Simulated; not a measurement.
# Rh in Cu(111), 2x2: scattering by a point defect

How strong a scatterer is Rh in Cu(111), 2x2, and does relaxation matter?

Method: plane-wave DFT, PBE, PAW files; ballistic transport by layer matching (Landauer), zero bias; PAW set soft_1, in the first sound run; inputs show where later runs differ.

Most raw output is cut from this account.

## 1. The starting structure

The cell holds 44 atoms: 43 Cu and 1 Rh. Cell: a = 5.112 Å, b = 5.112 Å, c = 23.005 Å, α = 86.8°, β = 93.2°, γ = 120.0°. It derives from Cu. Regions: lead, 24 atoms (24 Cu); scattering region, 20 atoms (19 Cu and 1 Rh). The structure is stacked along c, and the current runs across the ab planes.

## 2. Transmission at ideal sites

The defect sits in one plane of the supercell, all atoms on ideal sites; the layers about the cell's end are the lead. The mesh across the current, 12×12, is finer than the density's, because channels open and close sharply across the zone. Energies from -0.1 to 0.1 eV in steps of 0.05 eV are too few for the program's thermal sum, so it prints no conductance; for a metal the transmission near the Fermi level serves, at a fraction of the cost.

input.yaml

```yaml
crystal:
  lattice:
    - [5.1123254594, 0.0, 0.0]
    - [-2.5561627297, 4.4274037203, 0.0]
    - [-1.2780813649, 0.73790062, 22.9580794202]
  atoms:
    - { symbol: Cu, position: [0.0075757576, 0.9924242424, 0.0454545455] }
    - { symbol: Cu, position: [0.0075757576, 0.4924242424, 0.0454545455] }
    - { symbol: Cu, position: [0.5075757576, 0.9924242424, 0.0454545455] }
    - { symbol: Cu, position: [0.5075757576, 0.4924242424, 0.0454545455] }
    - { symbol: Cu, position: [0.1893939394, 0.3106060606, 0.1363636364] }
    - { symbol: Cu, position: [0.1893939394, 0.8106060606, 0.1363636364] }
    - { symbol: Cu, position: [0.6893939394, 0.3106060606, 0.1363636364] }
    - { symbol: Cu, position: [0.6893939394, 0.8106060606, 0.1363636364] }
[... 32 atom lines left out ...]
    - { symbol: Cu, position: [0.3257575758, 0.1742424242, 0.9545454545] }
    - { symbol: Cu, position: [0.3257575758, 0.6742424242, 0.9545454545] }
    - { symbol: Cu, position: [0.8257575758, 0.1742424242, 0.9545454545] }
    - { symbol: Cu, position: [0.8257575758, 0.6742424242, 0.9545454545] }
kpoints:
  mp_grid: { grid: [5, 5, 1] }
hamiltonian:
  xc: pbe
  pseudopotentials: { kind: paw, paw: { folder: soft_1 } }
scf:
  occupations: { method: fermi_dirac, width: 0.1 }
output:
  transmission: { leads: [[0, 4]], kmesh: [12, 12], e_range: [-0.1, 0.1], de: 0.05 }
  write_potential: true
  write_density: true
  volumetric_format: npy
  elf: true
```

The run is started by

```
$ dft run input.yaml --threads 4 --pin off --max-ram 15360MiB --backend cpu --events-out ev --progress --plain --runs-dir out
```

Run time: 5.9 min. Hardware: 4 threads of Arm Neoverse V1, shared host; peak memory 5.1 GiB; 22 min of CPU time.

This step gave:

| Item | Value |
| --- | --- |
| free energy | -291285.7125 eV |
| energy at zero smearing | -291285.4176 eV |
| Fermi energy | 16.52 eV |
| cell area | 22.63 Å² |
| transmission per spin nearest the Fermi level | 2.598 |
| open channels per spin nearest the Fermi level | 3.146 |
| step of the lead's potential | 4.2 meV |

Per spin. Table of transmission, zone mean by energy, zero at the Fermi level:

| energy (eV) | transmission, zone mean |
| --- | --- |
| -0.1000 | 2.49 |
| -0.0500 | 2.55 |
| 0.0000 | 2.60 |
| 0.0500 | 2.65 |
| 0.1000 | 2.66 |

Per spin. Table of open channels, zone mean, lead by energy, zero at the Fermi level:

| energy (eV) | open channels, zone mean, lead |
| --- | --- |
| -0.1000 | 3.15 |
| -0.0500 | 3.15 |
| 0.0000 | 3.15 |
| 0.0500 | 3.15 |
| 0.1000 | 3.12 |

Transmission over k1 and k2. At 0.0000 eV from the Fermi level.

Values, 12 rows by 12 columns:
```
2.36 3.11 2.39 2.61 2.61 2.39 3.11 2.35 2.52 2.43 2.44 2.52
2.55 2.39 3.22 2.44 2.68 2.44 3.21 2.39 2.54 2.31 2.38 2.44
2.50 2.61 2.44 3.33 2.37 2.37 3.32 2.44 2.61 2.50 2.31 2.43
2.54 2.61 2.68 2.37 2.31 2.73 2.31 2.38 2.68 2.61 2.54 2.52
2.35 2.39 2.44 2.37 2.73 2.94 2.94 2.73 2.38 2.44 2.39 2.35
3.07 3.11 3.21 3.32 2.31 2.94 2.83 2.94 2.31 3.32 3.21 3.11
2.35 2.35 2.39 2.44 2.38 2.73 2.94 2.94 2.73 2.37 2.44 2.39
2.54 2.52 2.54 2.61 2.68 2.38 2.31 2.73 2.31 2.37 2.68 2.61
2.50 2.43 2.31 2.50 2.61 2.44 3.32 2.37 2.37 3.33 2.44 2.61
2.55 2.44 2.38 2.31 2.54 2.39 3.21 2.44 2.68 2.44 3.22 2.39
2.36 2.52 2.44 2.43 2.52 2.35 3.11 2.39 2.61 2.61 2.39 3.11
3.08 2.36 2.55 2.50 2.54 2.35 3.07 2.35 2.54 2.50 2.55 2.36
```
Columns: k1 (b1) from -0.5 to 0.417; rows upwards: k2 (b2) from -0.5 to 0.417.

Open channels over k1 and k2. At 0.0000 eV from the Fermi level.

Values, 12 rows by 12 columns:
```
3.00 4.00 3.00 3.00 3.00 3.00 4.00 3.00 3.00 3.00 3.00 3.00
3.00 3.00 4.00 3.00 3.00 3.00 4.00 3.00 3.00 3.00 3.00 3.00
3.00 3.00 3.00 4.00 3.00 3.00 4.00 3.00 3.00 3.00 3.00 3.00
3.00 3.00 3.00 3.00 3.00 3.00 3.00 3.00 3.00 3.00 3.00 3.00
3.00 3.00 3.00 3.00 3.00 3.00 3.00 3.00 3.00 3.00 3.00 3.00
4.00 4.00 4.00 4.00 3.00 3.00 3.00 3.00 3.00 4.00 4.00 4.00
3.00 3.00 3.00 3.00 3.00 3.00 3.00 3.00 3.00 3.00 3.00 3.00
3.00 3.00 3.00 3.00 3.00 3.00 3.00 3.00 3.00 3.00 3.00 3.00
3.00 3.00 3.00 3.00 3.00 3.00 4.00 3.00 3.00 4.00 3.00 3.00
3.00 3.00 3.00 3.00 3.00 3.00 4.00 3.00 3.00 3.00 4.00 3.00
3.00 3.00 3.00 3.00 3.00 3.00 4.00 3.00 3.00 3.00 3.00 4.00
4.00 3.00 3.00 3.00 3.00 3.00 4.00 3.00 3.00 3.00 3.00 3.00
```
Columns: k1 (b1) from -0.5 to 0.417; rows upwards: k2 (b2) from -0.5 to 0.417.

Electrostatic potential energy in the ca plane at fractional y = 0.083, with atoms of Rh and Cu within 0.2 Å of it. With pseudopotentials it is smooth inside the atoms' cores, unlike the true potential.

Ten even steps from '0' (-48 eV) to '9' (19 eV), each cell a mean:
```
99999963258999999999998400169999999999995101
99999830027999999999998400279999999989997435
99999840038999999999999743689988999766899889
99999974479987799988899988999877898634799999
99999998899964579987799999999877899645899878
99999999999963479987899876799988999878998434
99999998789986799999999510279999999999995101
99999963258999999999998200059999999999995101
99999830027999999999998300159999999989997435
99999840038999999999998521489988999766899889
99999974479987799988899877899877898634799999
99999998899964579987799999999877899645899878
99999999999963479987899987899988999878998434
99999998789986799999999732489999999999995101
```
Columns run along c (16.0 Å, from fractional 0.11 to 0.80 of the cell; values clipped at the 3rd and 97th percentile), rows up along a (5.1 Å). Atoms in or near the plane, at fractional coordinates: Rh at (0.50, 0.42), Cu at (0.50, 0.92), Cu at (0.77, 0.46), Cu at (0.77, 0.96).

ELF in the ca plane at fractional y = 0.083, with atoms of Rh and Cu within 0.2 Å of it. It is the smooth field of the valence electrons, not physical close to the nuclei.

Values, 8 rows by 16 columns, each cell a mean:
```
0.23 0.24 0.21 0.20 0.24 0.22 0.24 0.27 0.22 0.39 0.24 0.25 0.23 0.23 0.19 0.26
0.22 0.24 0.23 0.20 0.22 0.20 0.22 0.22 0.18 0.18 0.21 0.18 0.20 0.16 0.21 0.19
0.22 0.22 0.18 0.20 0.17 0.16 0.19 0.17 0.24 0.24 0.20 0.17 0.19 0.15 0.21 0.18
0.20 0.20 0.20 0.21 0.17 0.17 0.20 0.20 0.34 0.47 0.24 0.20 0.21 0.20 0.19 0.27
0.23 0.24 0.21 0.20 0.24 0.22 0.23 0.27 0.49 0.66 0.28 0.24 0.22 0.23 0.19 0.26
0.22 0.24 0.23 0.21 0.22 0.20 0.21 0.22 0.37 0.46 0.22 0.18 0.19 0.16 0.21 0.19
0.22 0.22 0.18 0.20 0.17 0.16 0.19 0.17 0.24 0.24 0.20 0.17 0.19 0.15 0.21 0.18
0.20 0.20 0.20 0.21 0.17 0.17 0.20 0.19 0.19 0.17 0.21 0.20 0.22 0.20 0.19 0.27
```
Columns run along c (16.0 Å, from fractional 0.11 to 0.80 of the cell), rows up along a (5.1 Å). Atoms in or near the plane, at fractional coordinates: Rh at (0.50, 0.42), Cu at (0.50, 0.92), Cu at (0.77, 0.46), Cu at (0.77, 0.96).

Valence density in the ca plane at fractional y = 0.083, with atoms of Rh and Cu within 0.2 Å of it. It is the smooth field of the valence electrons, not physical close to the nuclei.

Values in e/Å³, 8 rows by 16 columns, each cell a mean:
```
 0  0  7  5  0  0  0  0  7 25  0  0  0  0  1 13
 0  0  9  6  0  0  0  0  1  3  0  0  0  1  0  1
 0  0  1  0  1  1  0  1  0  0  0  1  0  2  0  1
 0  0  0  0  1  1  0  0  1  3  0  0  0  0  1 14
 0  0  7  5  0  0  0  0  4  9  0  0  0  0  1 13
 0  0  9  6  0  0  0  0  2  3  0  0  0  1  0  1
 0  0  1  0  1  1  0  1  0  0  0  1  0  2  0  1
 0  0  0  0  1  1  0  0  1  3  0  0  0  0  1 14
```
Columns run along c (16.0 Å, from fractional 0.11 to 0.80 of the cell), rows up along a (5.1 Å). Atoms in or near the plane, at fractional coordinates: Rh at (0.50, 0.42), Cu at (0.50, 0.92), Cu at (0.77, 0.46), Cu at (0.77, 0.96).

Over the solved energies the transmission per spin lies between 2.49 and 2.66, out of 3.14 channels of the lead on average (up to 3.15).

## 3. Resistance at ideal sites

This step: plane-wave DFT, PBE, PAW files; ballistic transport by layer matching (Landauer), zero bias; area resistance of the defect plane and resistivity an atomic per cent; PAW set soft_1.

This step gave:

| Item | Value |
| --- | --- |
| area resistance | 0.1953 fΩ m² |
| T over the leads' mean channel count | 0.8262 |
| resistivity per at.% scaled from this dense plane, with the factor 3/4 for isotropic scattering | 2.808 µΩ cm |

Averaged over the energies near the Fermi level, 82.6 % of the channels pass, which makes 0.195 fΩ m².

By hand, with T and the leads' channels N averaged over the energies near the Fermi level: RA = A (h/2e²)(1/T − 1/N) = 22.63×10⁻²⁰ m² × 12 906 Ω × (1/2.599 − 1/3.146) = 0.195 fΩ m². Per atomic per cent: RA × A / V_atom × 0.01 × 3/4 = 2.81 µΩ cm, with the host's V_atom = 11.81 Å³.

## 4. Relaxing the neighbours

The neighbours of the defect are let go while the lead's layers stay on their sites, since a lead must repeat to 0.01 Å.

This step: plane-wave DFT, PBE, PAW files; relaxation with the lead's layers held; PAW set soft_1.

Changes to input.yaml since step 2:

```diff
@@ -57,7 +57,6 @@
   occupations: { method: fermi_dirac, width: 0.1 }
-output:
-  transmission: { leads: [[0, 4]], kmesh: [12, 12], e_range: [-0.1, 0.1], de: 0.05 }
-  write_potential: true
-  write_density: true
-  volumetric_format: npy
-  elf: true
+relax:
+  f_tol: 0.03
+  max_steps: 40
+  constraints:
+    - { sites: [0, 1, 2, 3, 4, 5, 6, 7, 8, 9, 10, 11, 32, 33, 34, 35, 36, 37, 38, 39, 40, 41, 42, 43] }
```

The job ended after 3.4 min (4 threads; peak memory 5.4 GiB; 13 min of CPU time).

Relaxation path:

| step | energy less that of the first step (eV) | largest force component (eV/Å) |
| --- | --- | --- |
| 1 | 0.0000 | 0.2086 |
| 2 | -0.0157 | 0.1078 |
| 3 | -0.0215 | 0.0105 |

Forces are held to the 4 operations that the run works with; a distortion that breaks them can't arise in this run.

The atoms that moved most (Å):

| atom | dx | dy | dz | length |
| --- | --- | --- | --- | --- |
| Cu25 | -0.007 | -0.004 | 0.028 | 0.029 |
| Cu28 | 0.000 | 0.008 | 0.028 | 0.029 |
| Cu19 | 0.007 | 0.004 | -0.028 | 0.029 |
| Cu18 | 0.000 | -0.008 | -0.028 | 0.029 |
| Cu27 | 0.007 | -0.004 | 0.028 | 0.029 |
| Cu17 | -0.007 | 0.004 | -0.028 | 0.029 |
| Cu32 | 0.000 | 0.000 | 0.015 | 0.015 |
| Cu14 | 0.000 | 0.000 | -0.015 | 0.015 |

This step gave:

| Quantity | Value |
| --- | --- |
| free energy | -291285.7340 eV |
| energy at zero smearing | -291285.4384 eV |

The largest force component on a free atom ends at 0.011 eV/Å, under the tolerance of 0.03, after 3 steps.

## 5. Transmission after relaxation, relaxed yes

The transmission is solved again on the relaxed atoms.

This step: plane-wave DFT, PBE, PAW files; ballistic transport by layer matching (Landauer), zero bias; PAW set soft_1.

input.yaml

```yaml
crystal:
  lattice:
    - [5.1123254594, 0.0, 0.0]
    - [-2.5561627297, 4.4274037203, 0.0]
    - [-1.2780813649, 0.73790062, 22.9580794202]
  atoms:
    - { symbol: Cu, position: [0.0075757576, 0.9924242424, 0.0454545455] }
    - { symbol: Cu, position: [0.0075757576, 0.4924242424, 0.0454545455] }
    - { symbol: Cu, position: [0.5075757576, 0.9924242424, 0.0454545455] }
    - { symbol: Cu, position: [0.5075757576, 0.4924242424, 0.0454545455] }
    - { symbol: Cu, position: [0.1893939394, 0.3106060606, 0.1363636364] }
    - { symbol: Cu, position: [0.1893939394, 0.8106060606, 0.1363636364] }
    - { symbol: Cu, position: [0.6893939394, 0.3106060606, 0.1363636364] }
    - { symbol: Cu, position: [0.6893939394, 0.8106060606, 0.1363636364] }
[... 32 atom lines left out ...]
    - { symbol: Cu, position: [0.3257575758, 0.1742424242, 0.9545454545] }
    - { symbol: Cu, position: [0.3257575758, 0.6742424242, 0.9545454545] }
    - { symbol: Cu, position: [0.8257575758, 0.1742424242, 0.9545454545] }
    - { symbol: Cu, position: [0.8257575758, 0.6742424242, 0.9545454545] }
kpoints:
  mp_grid: { grid: [5, 5, 1] }
hamiltonian:
  xc: pbe
  pseudopotentials: { kind: paw, paw: { folder: soft_1 } }
scf:
  occupations: { method: fermi_dirac, width: 0.1 }
output:
  transmission:
    leads: [[0, 4]]
    kmesh: [10, 10]
    e_range: [-0.05, 0.05]
    de: 0.05
  write_potential: true
  write_density: true
  volumetric_format: npy
```

It took 4.5 min on 4 threads; peak memory 5.1 GiB; 17 min of CPU time.

This step gave:

- energy at zero smearing: -291285.4383 eV
- transmission per spin nearest the Fermi level: 2.576
- open channels per spin nearest the Fermi level: 3.21
- step of the lead's potential: 4.8 meV

Per spin. The transmission, zone mean by energy, zero at the Fermi level:

| energy (eV) | transmission, zone mean |
| --- | --- |
| -0.0500 | 2.57 |
| 0.0000 | 2.58 |
| 0.0500 | 2.65 |

Transmission over k1 and k2. At 0.0000 eV from the Fermi level.

Ten even steps from '0' (1.37) to '9' (3.21):
```
5956595656
6596695555
6669096656
5560880655
8999888999
5556088065
6656690966
6555596695
5656595659
8566585665
```
Columns: k1 (b1) from -0.5 to 0.4; rows upwards: k2 (b2) from -0.5 to 0.4.

Over the solved energies the transmission per spin lies between 2.57 and 2.65, out of 3.21 channels of the lead on average (up to 3.21).

## 6. Resistance after relaxation

This step: plane-wave DFT, PBE, PAW files; ballistic transport by layer matching (Landauer), zero bias; area resistance of the defect plane and resistivity an atomic per cent; PAW set soft_1.

This step gave:

* area resistance: 0.2145 fΩ m²
* T over the leads' mean channel count: 0.8092
* resistivity per at.% scaled from this dense plane, with the factor 3/4 for isotropic scattering: 3.084 µΩ cm

Averaged over the energies near the Fermi level, 80.9 % of the channels pass, which makes 0.215 fΩ m², against 0.195 on ideal sites.

## 7. The same junction, with changed settings

A repeat with a changed input, to see how far the result depends on it.

This step: plane-wave DFT, PBE, PAW files; ballistic transport by layer matching (Landauer), zero bias; changed: output.transmission.kmesh = [6, 6]; PAW set soft_1.

Changes to input.yaml since step 5:

```diff
@@ -18,10 +18,10 @@
     - { symbol: Cu, position: [0.8712121212, 0.6287878788, 0.2272727273] }
-    - { symbol: Cu, position: [0.0523165163, 0.9466784318, 0.3177165343] }
-    - { symbol: Cu, position: [0.0529157465, 0.4470842535, 0.3175464535] }
-    - { symbol: Cu, position: [0.5531355366, 0.9468644634, 0.3176678424] }
-    - { symbol: Cu, position: [0.5533215682, 0.4476834837, 0.3177165343] }
-    - { symbol: Cu, position: [0.2337402964, 0.2662597036, 0.4078607794] }
-    - { symbol: Cu, position: [0.2337030464, 0.7635145211, 0.4078578986] }
-    - { symbol: Cu, position: [0.7364854789, 0.2662969536, 0.4078578986] }
-    - { symbol: Cu, position: [0.7346814941, 0.7653185059, 0.4086902029] }
+    - { symbol: Cu, position: [0.053030303, 0.946969697, 0.3181818182] }
+    - { symbol: Cu, position: [0.053030303, 0.446969697, 0.3181818182] }
+    - { symbol: Cu, position: [0.553030303, 0.946969697, 0.3181818182] }
+    - { symbol: Cu, position: [0.553030303, 0.446969697, 0.3181818182] }
+    - { symbol: Cu, position: [0.2348484848, 0.2651515152, 0.4090909091] }
+    - { symbol: Cu, position: [0.2348484848, 0.7651515152, 0.4090909091] }
+    - { symbol: Cu, position: [0.7348484848, 0.2651515152, 0.4090909091] }
+    - { symbol: Cu, position: [0.7348484848, 0.7651515152, 0.4090909091] }
     - { symbol: Rh, position: [0.4166666667, 0.0833333333, 0.5] }
@@ -30,10 +30,10 @@
     - { symbol: Cu, position: [0.9166666667, 0.5833333333, 0.5] }
-    - { symbol: Cu, position: [0.0968478544, 0.9003697131, 0.5921421014] }
-    - { symbol: Cu, position: [0.0986518392, 0.4013481608, 0.5913097971] }
-    - { symbol: Cu, position: [0.5995930369, 0.9004069631, 0.5921392206] }
-    - { symbol: Cu, position: [0.5996302869, 0.4031521456, 0.5921421014] }
-    - { symbol: Cu, position: [0.2801977968, 0.2198022032, 0.6823321576] }
-    - { symbol: Cu, position: [0.2800117652, 0.7189831829, 0.6822834657] }
-    - { symbol: Cu, position: [0.7810168171, 0.2199882348, 0.6822834657] }
-    - { symbol: Cu, position: [0.7804175869, 0.7195824131, 0.6824535465] }
+    - { symbol: Cu, position: [0.0984848485, 0.9015151515, 0.5909090909] }
+    - { symbol: Cu, position: [0.0984848485, 0.4015151515, 0.5909090909] }
+    - { symbol: Cu, position: [0.5984848485, 0.9015151515, 0.5909090909] }
+    - { symbol: Cu, position: [0.5984848485, 0.4015151515, 0.5909090909] }
+    - { symbol: Cu, position: [0.2803030303, 0.2196969697, 0.6818181818] }
+    - { symbol: Cu, position: [0.2803030303, 0.7196969697, 0.6818181818] }
+    - { symbol: Cu, position: [0.7803030303, 0.2196969697, 0.6818181818] }
+    - { symbol: Cu, position: [0.7803030303, 0.7196969697, 0.6818181818] }
     - { symbol: Cu, position: [0.4621212121, 0.0378787879, 0.7727272727] }
@@ -58,7 +58,3 @@
 output:
-  transmission:
-    leads: [[0, 4]]
-    kmesh: [10, 10]
-    e_range: [-0.05, 0.05]
-    de: 0.05
+  transmission: { leads: [[0, 4]], kmesh: [6, 6], e_range: [-0.1, 0.1], de: 0.05 }
   write_potential: true
```

Elapsed: 3.1 min, on 4 threads; peak memory 5.1 GiB.

Residual by cycle:

cycle, log10 residual and a bar from the least value:
```
        1        2.7 ##############################
        2        2.1 ############################
        4        1.0 #########################
        5        0.9 #########################
        7        0.3 #######################
        8       -0.1 ######################
       10       -2.8 #############
       11       -3.2 ############
       13       -4.6 ########
       14       -4.7 #######
       16       -6.2 ###
       17       -7.1
```

The run finished with changed settings (output.transmission.kmesh = [6, 6]); it serves as a test.

Side by side:

| quantity | this run | sound run | difference |
| --- | --- | --- | --- |
| transmission per spin nearest the Fermi level | 2.6813 | 2.5977 | 0.0836 |
| open channels per spin nearest the Fermi level | 3.25 | 3.1458 | 0.104 |

## 8. Summary of results

```
share of channels that pass, rigid                                : 0.826
area resistance, rigid                                            : 0.195 fΩ m²
resistivity per at.% from the area resistance, times 3/4, rigid   : 2.81 µΩ cm
share of channels that pass, relaxed                              : 0.809
area resistance, relaxed                                          : 0.215 fΩ m²
resistivity per at.% from the area resistance, times 3/4, relaxed : 3.08 µΩ cm
```

The plane of defects adds 0.21 fΩ m². Scaled to one atomic per cent that is 4.1 µΩ cm as it stands and 3.1 with the factor 3/4 for isotropic scattering on a spherical Fermi surface; with the reflection in place of the resistance taken as linear in the density it would be 2.5. These are rough estimates of the dilute value, not bounds. One Rh in each 2x2 cell reflects 19 % of the lead's channels. The relaxed cell differs by 9.8 % in resistance; between the two runs the lead's own channel count goes from 3.15 to 3.21, so sampling may have a part in it. The defects form a dense periodic sheet that scatters coherently, unlike a dilute random alloy. T and N are means over the solved energies nearest the Fermi level.

[Logs are printed without paths, hosts, clocks, repeated set-up lines and the standing remarks that a program may print on its own settings, such as how far it seeks lower states.]

[Hosts, paths, dates, database ids (printed as entryN), source tags and the programs' standing remarks are cut or masked in the printed files.]
